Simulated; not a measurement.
## Gap series from Mg(0001) / 3.5 Å vacuum / Mg(0001)

Wanted: the decay constant and apparent barrier from a series of gaps about Mg(0001) / 3.5 Å vacuum / Mg(0001).

Program: an electronic-structure code. Level of theory: plane-wave DFT, r2SCAN, PAW files; density and current solved under bias between two reservoirs (Landauer), atoms on ideal sites. Results are calculated unless marked as measured.

Most raw output is cut from this account.

## 1. The structure

The cell holds 20 atoms: 20 Mg. Cell: a = 3.209 Å, b = 3.209 Å, c = 64.393 Å, α = 90.0°, β = 90.0°, γ = 120.0°. It derives from Mg. Regions: left lead, 10 atoms (10 Mg); right lead, 10 atoms (10 Mg). Vacuum lies along c.

## 2. Gap of 3.5 Å

The density is solved on a 7×7 mesh with one point along the slab's normal, since vacuum closes the cell; the transmission takes a finer 16×16 mesh, because tunnelling weighs small parts of the zone. The current is taken at 300 K, and the energy step of 0.036 eV resolves that Fermi function; the density is filled with the wider smearing of 0.1 eV, which the coarser mesh needs. The outer part of each lead acts as a reservoir.

Contents of input.yaml:

```yaml
crystal:
  lattice:
    - [3.20927, 0.0, 0.0]
    - [-1.604635, 2.7793093476, 0.0]
    - [0.0, 0.0, 64.39297]
  atoms:
    - { symbol: Mg, position: [0.3333333333, 0.6666666667, 0.1087075188] }
    - { symbol: Mg, position: [0.6666666667, 0.3333333333, 0.1491648079] }
    - { symbol: Mg, position: [0.3333333333, 0.6666666667, 0.1896220969] }
    - { symbol: Mg, position: [0.6666666667, 0.3333333333, 0.230079386] }
    - { symbol: Mg, position: [0.3333333333, 0.6666666667, 0.270536675] }
    - { symbol: Mg, position: [0.6666666667, 0.3333333333, 0.3109939641] }
    - { symbol: Mg, position: [0.3333333333, 0.6666666667, 0.3514512531] }
    - { symbol: Mg, position: [0.6666666667, 0.3333333333, 0.3919085422] }
    - { symbol: Mg, position: [0.3333333333, 0.6666666667, 0.4323658312] }
    - { symbol: Mg, position: [0.6666666667, 0.3333333333, 0.4728231203] }
    - { symbol: Mg, position: [0.6666666667, 0.3333333333, 0.5271768797] }
    - { symbol: Mg, position: [0.3333333333, 0.6666666667, 0.5676341688] }
    - { symbol: Mg, position: [0.6666666667, 0.3333333333, 0.6080914578] }
    - { symbol: Mg, position: [0.3333333333, 0.6666666667, 0.6485487469] }
    - { symbol: Mg, position: [0.6666666667, 0.3333333333, 0.6890060359] }
    - { symbol: Mg, position: [0.3333333333, 0.6666666667, 0.729463325] }
    - { symbol: Mg, position: [0.6666666667, 0.3333333333, 0.769920614] }
    - { symbol: Mg, position: [0.3333333333, 0.6666666667, 0.8103779031] }
    - { symbol: Mg, position: [0.6666666667, 0.3333333333, 0.8508351921] }
    - { symbol: Mg, position: [0.3333333333, 0.6666666667, 0.8912924812] }
kpoints:
  mp_grid: { grid: [7, 7, 1] }
hamiltonian:
  xc: r2scan
scf:
  occupations: { method: fermi_dirac, width: 0.1 }
  max_iter: 80
output:
  current_voltage:
    leads: [[4, 6], [14, 16]]
    bias: [0.25, 0.5, 1.0]
    kmesh: [16, 16]
    de: 0.036
    electrode_ends: [9, 10]
  write_potential: true
  write_density: true
  volumetric_format: npy
  elf: true
```

Launch:

```sh
dft run input.yaml --threads 8 --pin off --max-ram 14336MiB --backend cpu --events-out ev --progress --plain --runs-dir out
```

Elapsed: 5 min, on 8 threads of Arm Neoverse V1, shared host; peak memory 5.6 GiB; 33 min of CPU time.

Numbers from this step:

* free energy: -38527.1993 eV
* energy at zero smearing: -38527.0589 eV
* Fermi energy: 3.900 eV
* conductance at 0 V: 5.18e14 S/m²
* conductance at 0 V per cell: 0.5967 G₀
* current at 0.25 V: 1.07e-5 A
* voltage drop at 0.25 V: 0.08790 V
* current at 0.5 V: 1.99e-5 A
* voltage drop at 0.5 V: 0.1854 V
* current at 1 V: 3.29e-5 A
* voltage drop at 1 V: 0.4111 V
* cell area: 8.920 Å²
* I/V at the lowest positive bias, per cell: 0.5521 G₀

Cell area 8.920 Å². Table of current through one cell, I by bias:

```tsv
bias (V)	current through one cell, I (μA)
0.000	0
0.250	10.7
0.500	19.9
1.000	32.9
```

Curves for up to five of the biases; the window between the two Fermi levels is ±V/2. The transmission per spin, zone mean by energy, zero at the mean Fermi level; read off at these points:

```tsv
energy (eV)	0 V	0.25 V	0.5 V	1 V
-0.792	-	-	-	0.436
-0.684	-	-	-	0.423
-0.576	-	-	-	0.426
-0.468	-	-	0.408	0.367
-0.324	-	0.452	0.444	0.408
-0.216	0.568	0.558	0.511	0.406
-0.144	0.608	0.561	0.520	0.399
-0.108	0.579	0.564	0.533	0.397
0.000	0.596	0.561	0.503	0.384
0.036	0.612	0.526	0.506	0.403
0.108	0.588	0.510	0.468	0.441
0.216	0.604	0.599	0.570	0.414
0.324	-	0.597	0.522	0.408
0.468	-	-	0.658	0.586
0.576	-	-	-	0.664
0.684	-	-	-	0.643
0.792	-	-	-	0.680
```

Table of open channels of the leads at 0 V, zone mean by energy, zero at the Fermi level:

```tsv
energy (eV)	channels left	channels right
-0.288	0.777	0.777
-0.252	0.824	0.824
-0.216	0.824	0.824
-0.180	0.918	0.918
-0.144	0.918	0.918
-0.108	0.871	0.871
-0.072	0.824	0.824
-0.036	0.824	0.824
0.000	0.824	0.824
0.036	0.848	0.848
0.072	0.895	0.895
0.108	0.895	0.895
0.144	0.871	0.871
0.180	0.871	0.871
0.216	0.918	0.918
0.252	1.01	1.01
0.288	1.01	1.01
```

Hartree potential energy less that at 0 V, planar mean against z:

```tsv
z (Å)	0.25 V (eV)	0.5 V (eV)	1 V (eV)
2	0.0450	0.0814	0.158
4	0.0952	0.176	0.346
6	0.125	0.237	0.457
8	0.129	0.247	0.470
10	0.120	0.233	0.448
12	0.115	0.222	0.425
14	0.105	0.203	0.395
16	0.0938	0.184	0.359
18	0.0845	0.169	0.336
20	0.0587	0.122	0.267
22	0.0597	0.130	0.284
24	0.0395	0.100	0.244
26	0.0260	0.0713	0.195
28	0.0222	0.0592	0.160
30	0.0122	0.0289	0.0996
32	-0.00800	-0.0308	-0.0543
34	-0.0260	-0.0632	-0.127
36	-0.0113	-0.0124	-0.00464
38	-0.0166	-0.0267	-0.0483
40	-0.0183	-0.0275	-0.0631
42	-0.0458	-0.0850	-0.175
44	-0.0468	-0.0989	-0.218
46	-0.0689	-0.139	-0.289
48	-0.0948	-0.191	-0.392
50	-0.104	-0.209	-0.438
52	-0.115	-0.234	-0.479
54	-0.124	-0.250	-0.518
56	-0.130	-0.259	-0.536
58	-0.125	-0.252	-0.529
60	-0.114	-0.221	-0.443
62	-0.0675	-0.131	-0.262
64	-0.0162	-0.0342	-0.0705
```

Valence density in the ca plane at fractional y = 0.333, with atoms of Mg within 0.2 Å of it. It is the smooth field of the valence electrons, not physical close to the nuclei.

Ten steps, logarithmic in the rise over the least value, from '0' (0 e/Å³) to '9' (24 e/Å³), each cell a mean:
```
00000000121000000000001221000000000000000000
00000001686100000000004874000000000000000000
00000002898300000000016995100000000000000000
00000001576100000000004773000000000000000000
00000000121000000000001210000000000000000000
00000000000000000000000000000000000000000000
00000000000000000000000000000000000000000000
00000000000000000000000000000000000000000000
```
Columns run along c (16.0 Å, from fractional 0.72 to 0.97 of the cell), rows up along a (3.2 Å). Atoms in or near the plane, at fractional coordinates: Mg at (0.77, 0.67), Mg at (0.85, 0.67).

ELF in the ca plane at fractional y = 0.333, with atoms of Mg within 0.2 Å of it. It is the smooth field of the valence electrons, not physical close to the nuclei.

Values, 5 rows by 16 columns, each cell a mean:
```
0.51 0.54 0.29 0.22 0.31 0.54 0.53 0.39 0.20 0.22 0.56 0.60 0.63 0.24 0.03 0.00
0.66 0.64 0.26 0.35 0.27 0.65 0.68 0.32 0.33 0.24 0.63 0.77 0.66 0.25 0.03 0.00
0.51 0.54 0.29 0.23 0.31 0.54 0.53 0.39 0.22 0.22 0.56 0.60 0.63 0.24 0.03 0.00
0.16 0.26 0.51 0.36 0.51 0.24 0.17 0.51 0.37 0.49 0.31 0.14 0.49 0.22 0.02 0.00
0.14 0.25 0.52 0.38 0.52 0.23 0.16 0.51 0.40 0.50 0.30 0.12 0.49 0.22 0.02 0.00
```
Columns run along c (16.0 Å, from fractional 0.72 to 0.97 of the cell), rows up along a (3.2 Å). Atoms in or near the plane, at fractional coordinates: Mg at (0.77, 0.67), Mg at (0.85, 0.67).

Electrostatic potential energy in the ca plane at fractional y = 0.333, with atoms of Mg within 0.2 Å of it. With pseudopotentials it is smooth inside the atoms' cores, unlike the true potential.

Ten even steps from '0' (-45 eV) to '9' (8 eV), each cell a mean:
```
99899998766899998999987667899999999999999999
99999986201689999999973004899999999999999999
99999985000589999999871003799999999999999999
99999987302689999999984115899999999999999999
98899998767899998899987668899988999999999999
88888999988999988889999889999888899999999999
88788999999999887889999999999877899999999999
88889999888999988889999889999888899999999999
```
Columns run along c (16.0 Å, from fractional 0.72 to 0.97 of the cell; values clipped at the 3rd and 97th percentile), rows up along a (3.2 Å). Atoms in or near the plane, at fractional coordinates: Mg at (0.77, 0.67), Mg at (0.85, 0.67).

I/V at 0.25 V is 0.5521 G0 per cell.

By hand: at 1 V the transmission averages 0.423 per spin between −V/2 and V/2, so I ≈ G0 T V = 7.748×10⁻⁵ S × 0.423 × 1 V = 3.3e-5 A, against 3.3e-5 A from the program's sum.

## 3. The sweep at 4.5 Å, gap 4.5 A, plane to plane

The gap changes to 4.5 Å.

The cell differs from the one that the last finished run ended in (c 64.393 → 65.393 Å).

Contents of input.yaml:

```yaml
crystal:
  lattice:
    - [3.20927, 0.0, 0.0]
    - [-1.604635, 2.7793093476, 0.0]
    - [0.0, 0.0, 65.39297]
  atoms:
    - { symbol: Mg, position: [0.3333333333, 0.6666666667, 0.1070451457] }
    - { symbol: Mg, position: [0.6666666667, 0.3333333333, 0.1468837552] }
    - { symbol: Mg, position: [0.3333333333, 0.6666666667, 0.1867223648] }
    - { symbol: Mg, position: [0.6666666667, 0.3333333333, 0.2265609744] }
    - { symbol: Mg, position: [0.3333333333, 0.6666666667, 0.2663995839] }
    - { symbol: Mg, position: [0.6666666667, 0.3333333333, 0.3062381935] }
    - { symbol: Mg, position: [0.3333333333, 0.6666666667, 0.3460768031] }
    - { symbol: Mg, position: [0.6666666667, 0.3333333333, 0.3859154126] }
    - { symbol: Mg, position: [0.3333333333, 0.6666666667, 0.4257540222] }
    - { symbol: Mg, position: [0.6666666667, 0.3333333333, 0.4655926317] }
    - { symbol: Mg, position: [0.6666666667, 0.3333333333, 0.5344073683] }
    - { symbol: Mg, position: [0.3333333333, 0.6666666667, 0.5742459778] }
    - { symbol: Mg, position: [0.6666666667, 0.3333333333, 0.6140845874] }
    - { symbol: Mg, position: [0.3333333333, 0.6666666667, 0.6539231969] }
    - { symbol: Mg, position: [0.6666666667, 0.3333333333, 0.6937618065] }
    - { symbol: Mg, position: [0.3333333333, 0.6666666667, 0.7336004161] }
    - { symbol: Mg, position: [0.6666666667, 0.3333333333, 0.7734390256] }
    - { symbol: Mg, position: [0.3333333333, 0.6666666667, 0.8132776352] }
    - { symbol: Mg, position: [0.6666666667, 0.3333333333, 0.8531162448] }
    - { symbol: Mg, position: [0.3333333333, 0.6666666667, 0.8929548543] }
kpoints:
  mp_grid: { grid: [7, 7, 1] }
hamiltonian:
  xc: r2scan
scf:
  occupations: { method: fermi_dirac, width: 0.1 }
  max_iter: 80
output:
  current_voltage:
    leads: [[4, 6], [14, 16]]
    bias: [0.25, 0.5, 1.0]
    kmesh: [16, 16]
    de: 0.036
    electrode_ends: [9, 10]
  write_potential: true
  write_density: true
  volumetric_format: npy
```

Wall time 5.1 min (8 threads); peak memory 5.4 GiB; 34 min of CPU time.

Numbers from this step:

| Item | Value |
| --- | --- |
| free energy | -38527.0148 eV |
| energy at zero smearing | -38526.8754 eV |
| Fermi energy | 3.791 eV |
| conductance at 0 V | 1.69e14 S/m² |
| conductance at 0 V per cell | 0.1950 G₀ |
| current at 0.25 V | 3.22e-6 A |
| voltage drop at 0.25 V | 0.2034 V |
| current at 0.5 V | 5.41e-6 A |
| voltage drop at 0.5 V | 0.4131 V |
| current at 1 V | 9.76e-6 A |
| voltage drop at 1 V | 0.8340 V |
| I/V at the lowest positive bias, per cell | 0.1665 G₀ |

Cell area 8.920 Å². The current through one cell, I by bias:

```tsv
bias (V)	current through one cell, I (μA)
0.000	0
0.250	3.22
0.500	5.41
1.000	9.76
```

I/V at 0.25 V is 0.1665 G0 per cell, against 0.5521 at 3.5 Å.

## 4. Gap of 5.5 Å, plane to plane

The gap changes to 5.5 Å.

The cell differs from the one that the last finished run ended in (c 65.393 → 66.393 Å).

Contents of input.yaml:

```yaml
crystal:
  lattice:
    - [3.20927, 0.0, 0.0]
    - [-1.604635, 2.7793093476, 0.0]
    - [0.0, 0.0, 66.39297]
  atoms:
    - { symbol: Mg, position: [0.3333333333, 0.6666666667, 0.1054328493] }
    - { symbol: Mg, position: [0.6666666667, 0.3333333333, 0.1446714163] }
    - { symbol: Mg, position: [0.3333333333, 0.6666666667, 0.1839099832] }
    - { symbol: Mg, position: [0.6666666667, 0.3333333333, 0.2231485502] }
    - { symbol: Mg, position: [0.3333333333, 0.6666666667, 0.2623871172] }
    - { symbol: Mg, position: [0.6666666667, 0.3333333333, 0.3016256842] }
    - { symbol: Mg, position: [0.3333333333, 0.6666666667, 0.3408642511] }
    - { symbol: Mg, position: [0.6666666667, 0.3333333333, 0.3801028181] }
    - { symbol: Mg, position: [0.3333333333, 0.6666666667, 0.4193413851] }
    - { symbol: Mg, position: [0.6666666667, 0.3333333333, 0.4585799521] }
    - { symbol: Mg, position: [0.6666666667, 0.3333333333, 0.5414200479] }
    - { symbol: Mg, position: [0.3333333333, 0.6666666667, 0.5806586149] }
    - { symbol: Mg, position: [0.6666666667, 0.3333333333, 0.6198971819] }
    - { symbol: Mg, position: [0.3333333333, 0.6666666667, 0.6591357489] }
    - { symbol: Mg, position: [0.6666666667, 0.3333333333, 0.6983743158] }
    - { symbol: Mg, position: [0.3333333333, 0.6666666667, 0.7376128828] }
    - { symbol: Mg, position: [0.6666666667, 0.3333333333, 0.7768514498] }
    - { symbol: Mg, position: [0.3333333333, 0.6666666667, 0.8160900168] }
    - { symbol: Mg, position: [0.6666666667, 0.3333333333, 0.8553285837] }
    - { symbol: Mg, position: [0.3333333333, 0.6666666667, 0.8945671507] }
kpoints:
  mp_grid: { grid: [7, 7, 1] }
hamiltonian:
  xc: r2scan
scf:
  occupations: { method: fermi_dirac, width: 0.1 }
  max_iter: 80
output:
  current_voltage:
    leads: [[4, 6], [14, 16]]
    bias: [0.25, 0.5, 1.0]
    kmesh: [16, 16]
    de: 0.036
    electrode_ends: [9, 10]
  write_potential: true
  write_density: true
  volumetric_format: npy
```

Run time: 5.1 min. Hardware: 8 threads; peak memory 5.5 GiB; 34 min of CPU time.

This step gave:

| Property | Result |
| --- | --- |
| free energy | -38526.9402 eV |
| energy at zero smearing | -38526.7991 eV |
| Fermi energy | 3.678 eV |
| conductance at 0 V | 3.57e13 S/m² |
| conductance at 0 V per cell | 0.04108 G₀ |
| current at 0.25 V | 7.04e-7 A |
| voltage drop at 0.25 V | 0.2390 V |
| current at 0.5 V | 1.21e-6 A |
| voltage drop at 0.5 V | 0.4792 V |
| current at 1 V | 2.37e-6 A |
| voltage drop at 1 V | 0.9587 V |
| I/V at the lowest positive bias, per cell | 0.03634 G₀ |

Cell area 8.920 Å². Current through one cell, I against bias:

```tsv
bias (V)	current through one cell, I (μA)
0.000	0
0.250	0.704
0.500	1.21
1.000	2.37
```

I/V at 0.25 V is 0.03634 G0 per cell, against 0.1665 at 4.5 Å.

## 5. Gap of 6.5 Å, plane to plane

The gap changes to 6.5 Å.

The cell differs from the one that the last finished run ended in (c 66.393 → 67.393 Å).

Contents of input.yaml:

```yaml
crystal:
  lattice:
    - [3.20927, 0.0, 0.0]
    - [-1.604635, 2.7793093476, 0.0]
    - [0.0, 0.0, 67.39297]
  atoms:
    - { symbol: Mg, position: [0.3333333333, 0.6666666667, 0.1038684005] }
    - { symbol: Mg, position: [0.6666666667, 0.3333333333, 0.1425247322] }
    - { symbol: Mg, position: [0.3333333333, 0.6666666667, 0.1811810638] }
    - { symbol: Mg, position: [0.6666666667, 0.3333333333, 0.2198373955] }
    - { symbol: Mg, position: [0.3333333333, 0.6666666667, 0.2584937272] }
    - { symbol: Mg, position: [0.6666666667, 0.3333333333, 0.2971500588] }
    - { symbol: Mg, position: [0.3333333333, 0.6666666667, 0.3358063905] }
    - { symbol: Mg, position: [0.6666666667, 0.3333333333, 0.3744627222] }
    - { symbol: Mg, position: [0.3333333333, 0.6666666667, 0.4131190538] }
    - { symbol: Mg, position: [0.6666666667, 0.3333333333, 0.4517753855] }
    - { symbol: Mg, position: [0.6666666667, 0.3333333333, 0.5482246145] }
    - { symbol: Mg, position: [0.3333333333, 0.6666666667, 0.5868809462] }
    - { symbol: Mg, position: [0.6666666667, 0.3333333333, 0.6255372778] }
    - { symbol: Mg, position: [0.3333333333, 0.6666666667, 0.6641936095] }
    - { symbol: Mg, position: [0.6666666667, 0.3333333333, 0.7028499412] }
    - { symbol: Mg, position: [0.3333333333, 0.6666666667, 0.7415062728] }
    - { symbol: Mg, position: [0.6666666667, 0.3333333333, 0.7801626045] }
    - { symbol: Mg, position: [0.3333333333, 0.6666666667, 0.8188189362] }
    - { symbol: Mg, position: [0.6666666667, 0.3333333333, 0.8574752678] }
    - { symbol: Mg, position: [0.3333333333, 0.6666666667, 0.8961315995] }
kpoints:
  mp_grid: { grid: [7, 7, 1] }
hamiltonian:
  xc: r2scan
scf:
  occupations: { method: fermi_dirac, width: 0.1 }
  max_iter: 80
output:
  current_voltage:
    leads: [[4, 6], [14, 16]]
    bias: [0.25, 0.5, 1.0]
    kmesh: [16, 16]
    de: 0.036
    electrode_ends: [9, 10]
  write_potential: true
  write_density: true
  volumetric_format: npy
```

It took 5.3 min on 8 threads; peak memory 5.6 GiB.

Numbers from this step:

* free energy: -38526.9128 eV
* energy at zero smearing: -38526.7709 eV
* Fermi energy: 3.569 eV
* conductance at 0 V: 6.55e12 S/m²
* conductance at 0 V per cell: 0.007535 G₀
* current at 0.25 V: 1.34e-7 A
* voltage drop at 0.25 V: 0.2471 V
* current at 0.5 V: 2.42e-7 A
* voltage drop at 0.5 V: 0.4944 V
* current at 1 V: 4.81e-7 A
* voltage drop at 1 V: 0.9888 V
* I/V at the lowest positive bias, per cell: 0.006937 G₀

Cell area 8.920 Å². Table of current through one cell, I by bias:

```tsv
bias (V)	current through one cell, I (nA)
0.000	0
0.250	134
0.500	242
1.000	481
```

I/V at 0.25 V is 0.006937 G0 per cell, against 0.03634 at 5.5 Å.

By hand for the two widest gaps: β = ln(0.0363/0.00694) / (6.5 − 5.5) Å = 1.66 Å⁻¹, and ħ²β²/8m = 0.9525 eV Å² × β² = 2.61 eV.

## 6. All levels side by side

Times are for 8 threads of Arm Neoverse V1, shared host. The series side by side:

```tsv
no.	gap (A, plane to plane)	I/V at the lowest positive bias, per cell (G₀)	current at 0.25 V (A)	current at 0.5 V (A)	time	memory (GiB)
1	3.5	0.5521	1.07e-5	1.99e-5	5 min	5.6
2	4.5	0.1665	3.22e-6	5.41e-6	5.1 min	5.4
3	5.5	0.03634	7.04e-7	1.21e-6	5.1 min	5.5
4	6.5	0.006937	1.34e-7	2.42e-7	5.3 min	5.6
```

The runs together. Table of transmission per spin at 0 V, zone mean by energy, zero at the Fermi level:

```tsv
energy (eV)	3.5	4.5	5.5	6.5
-0.288	0.522	0.155	0.0297	0.00489
-0.252	0.555	0.164	0.0315	0.00524
-0.216	0.568	0.171	0.0331	0.00558
-0.180	0.597	0.178	0.0347	0.00591
-0.144	0.608	0.183	0.0360	0.00621
-0.108	0.579	0.180	0.0369	0.00648
-0.072	0.580	0.187	0.0385	0.00685
-0.036	0.589	0.193	0.0402	0.00723
0.000	0.596	0.198	0.0416	0.00758
0.036	0.612	0.200	0.0423	0.00785
0.072	0.603	0.191	0.0421	0.00808
0.108	0.588	0.188	0.0427	0.00835
0.144	0.582	0.191	0.0429	0.00860
0.180	0.594	0.205	0.0469	0.00920
0.216	0.604	0.209	0.0669	0.0120
0.252	0.668	0.239	0.0524	0.0104
0.288	0.683	0.232	0.0530	0.0109
```

## 7. Summary of results

| Property | Result |
| --- | --- |
| I/V at 0.25 V, gap 3.5 Å | 0.5521 G0 per cell |
| I/V at 0.25 V, gap 4.5 Å | 0.1665 G0 per cell |
| I/V at 0.25 V, gap 5.5 Å | 0.03634 G0 per cell |
| I/V at 0.25 V, gap 6.5 Å | 0.006937 G0 per cell |
| decay constant β over all gaps | 1.47 Å⁻¹ |
| decay constant β between the two widest gaps | 1.66 Å⁻¹ |
| apparent barrier ħ²β²/8m from the widest gaps | 2.61 eV |

In words: Between the two widest gaps the current (at 0.25 V) falls by a factor of 5.2 per ångström (β = 1.7 Å⁻¹), an apparent barrier of 2.6 eV. The gaps are counted from plane to plane of nuclei. Over all gaps β is 1.5 Å⁻¹, lower, since the current saturates towards contact (0.55 G0 per cell at 3.5 Å). An apparent barrier under the work function is expected while the two surface potentials overlap. At 1 V the share of the bias that falls between the cuts in the two leads rises from 41 % at 3.5 Å to 98.9 % at 6.5 Å. On every other k-point the current at 4.5 Å differs by up to 7.4 % (at 0.5 V), a sign, though no proof, that the mesh serves.

[Logs are printed without paths, hosts, clocks, repeated set-up lines and the standing remarks that a program may print on its own settings, such as how far it seeks lower states.]

[Hosts, paths, dates, database ids (printed as entryN), source tags and the programs' standing remarks are cut or masked in the printed files.]
